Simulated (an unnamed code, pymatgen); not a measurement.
# What does LiMgIO look like in a diffractometer?

Space group P4/mmm (no. 123), a = 3.5123 Å, c = 5.8378 Å.

```
site  atom    x    y    z
  1b     I    0    0  1/2
  1a    Mg    0    0    0
  1c     O  1/2  1/2    0
  1d    Li  1/2  1/2  1/2
```

The structure is made up (other elements in a known structure type) and was relaxed with DFT (PBE) in that symmetry; it need not be stable.

Predict the lines for Cu Kβ1 X-rays, λ = 1.39222 Å, 5° to 95° (lines of intensity 1 or more), with isotropic B of 0.48 Å² (I), 0.65 Å² (Mg), 0.6 Å² (O) and 0.95 Å² (Li).

```csv
2θ (°),d (Å),I,hkl
13.697,5.8378,75.2,001
22.863,3.5123,99.3,100
26.747,3.0096,100.0,101
27.594,2.9189,55.5,002
32.555,2.4836,69.5,110
35.468,2.2853,28.7,111
36.129,2.2449,58.4,102
41.921,1.9459,4.5,003
43.186,1.8915,58.8,112
46.705,1.7561,22.8,200
48.279,1.7022,17.0,103
48.904,1.6817,11.4,201
52.613,1.5707,18.8,210
54.060,1.5318,8.4,113
54.637,1.5168,22.5,211
55.110,1.5048,26.1,202
56.975,1.4595,5.8,004
60.433,1.3832,24.0,212
62.196,1.3477,10.9,104
64.544,1.3037,4.9,203
67.177,1.2583,13.1,114
68.191,1.2418,6.2,220
69.435,1.2222,10.2,213
69.936,1.2146,3.8,221
72.965,1.1708,3.3,300
74.662,1.1479,4.1,301
75.062,1.1427,9.0,222
76.658,1.1224,8.4,204
77.620,1.1107,8.1,310
77.848,1.1079,3.6,105
79.283,1.0911,5.3,311
79.677,1.0866,5.0,302
81.245,1.0692,9.5,214
82.418,1.0566,2.4,115
83.363,1.0468,2.4,223
84.224,1.0381,12.6,312
87.878,1.0032,2.6,303
91.220,0.9741,3.5,320
91.360,0.9730,1.3,006
91.442,0.9723,1.9,205
92.381,0.9646,3.8,313
92.850,0.9608,4.8,321
94.789,0.9458,4.7,224
```

The strongest lines are 101 at 26.75°, 100 at 22.86° and 001 at 13.70°. These are simulated lines (pymatgen; kinematic powder X-ray diffraction, neutral independent atoms without anomalous dispersion, Lorentz-polarisation factor of an unpolarised beam without monochromator).

Intensity goes as |F|² × multiplicity × Lorentz-polarisation factor, with F = Σ f exp(−B s²) × Σ exp 2πi(hx + ky + lz) over the elements, s = sin θ/λ (f in electrons):

| hkl | s (Å⁻¹) | I: f·T × phase sum | Mg: f·T × phase sum | O: f·T × phase sum | Li: f·T × phase sum | abs F | m | LP | I |
| --- | --- | --- | --- | --- | --- | --- | --- | --- | --- |
| 101 | 0.166 | 44.00 × (-1.00) | 9.08 × (1.00) | 6.10 × (-1.00) | 1.79 × (1.00) | 39.2 | 8 | 34.5 | 100.0 |
| 100 | 0.142 | 45.78 × (1.00) | 9.52 × (1.00) | 6.52 × (-1.00) | 1.91 × (-1.00) | 46.9 | 4 | 48.0 | 99.3 |
| 112 | 0.264 | 37.27 × (1.00) | 7.52 × (1.00) | 4.41 × (1.00) | 1.49 × (1.00) | 50.7 | 8 | 12.2 | 58.8 |

For 101, |F| is 64 % of what all atoms in phase would give; for 101 it is 64 %.

Q: Which lines appear with neutrons of λ = 1.594 Å between 5° and 95°, and how strong are they (lines of intensity 0.1 or more; isotropic B of 0.66 Å² (I), 1.2 Å² (Mg), 1.43 Å² (O) and 1.44 Å² (Li))?

```csv
2θ (°),d (Å),I,hkl
15.693,5.8378,70.7,001
26.231,3.5123,39.0,100
30.713,3.0096,71.1,101
31.691,2.9189,61.2,002
37.436,2.4836,87.8,110
40.821,2.2853,39.5,111
41.591,2.2449,32.0,102
48.356,1.9459,6.9,003
49.840,1.8915,100.0,112
53.980,1.7561,42.8,200
55.839,1.7022,22.0,103
56.579,1.6817,19.6,201
60.982,1.5707,15.9,210
62.707,1.5318,15.7,113
63.397,1.5168,34.6,211
63.963,1.5048,62.1,202
66.199,1.4595,14.6,004
70.368,1.3832,24.9,212
72.508,1.3477,11.9,104
75.370,1.3037,10.6,203
78.604,1.2583,43.1,114
79.855,1.2418,21.0,220
81.397,1.2222,22.3,213
82.018,1.2146,8.8,221
85.805,1.1708,4.7,300
86.097,1.1676,2.0,005
87.944,1.1479,9.9,301
88.451,1.1427,35.8,222
90.480,1.1224,34.6,204
91.709,1.1107,34.0,310
92.001,1.1079,9.3,105
93.848,1.0911,13.5,311
94.356,1.0866,8.3,302
```

The strongest lines are 112 at 49.84°, 110 at 37.44° and 101 at 30.71°. These are simulated lines (pymatgen; kinematic powder neutron diffraction, constant wavelength, bound coherent scattering lengths of natural elements, Lorentz factor 1/(sin² θ cos θ), nuclear scattering alone).

Scattering powers: I Z = 53, b = 5.28 fm, Mg Z = 12, b = 5.375 fm, O Z = 8, b = 5.803 fm and Li Z = 3, b = -1.9 fm. Li scatters neutrons with a negative length.

Measured cost of the runs behind these results (LiMgIO), all on 4 threads of Arm Neoverse V1, shared host:

| program | run | level | atoms | k-mesh | cutoff | wall time |
| --- | --- | --- | --- | --- | --- | --- |
| pymatgen | X-ray powder pattern | – | – | – | – | 1.6 s |
| pymatgen | neutron powder pattern | – | – | – | – | 1.5 s |
| unnamed code | cell relaxation | PBE | 4 | 8×8×5 | 420 eV | 8.6 s |

[Logs are printed without paths, hosts, clocks, repeated set-up lines and the standing remarks that a program may print on its own settings, such as how far it seeks lower states.]

[A formula made up here can match a known compound.]
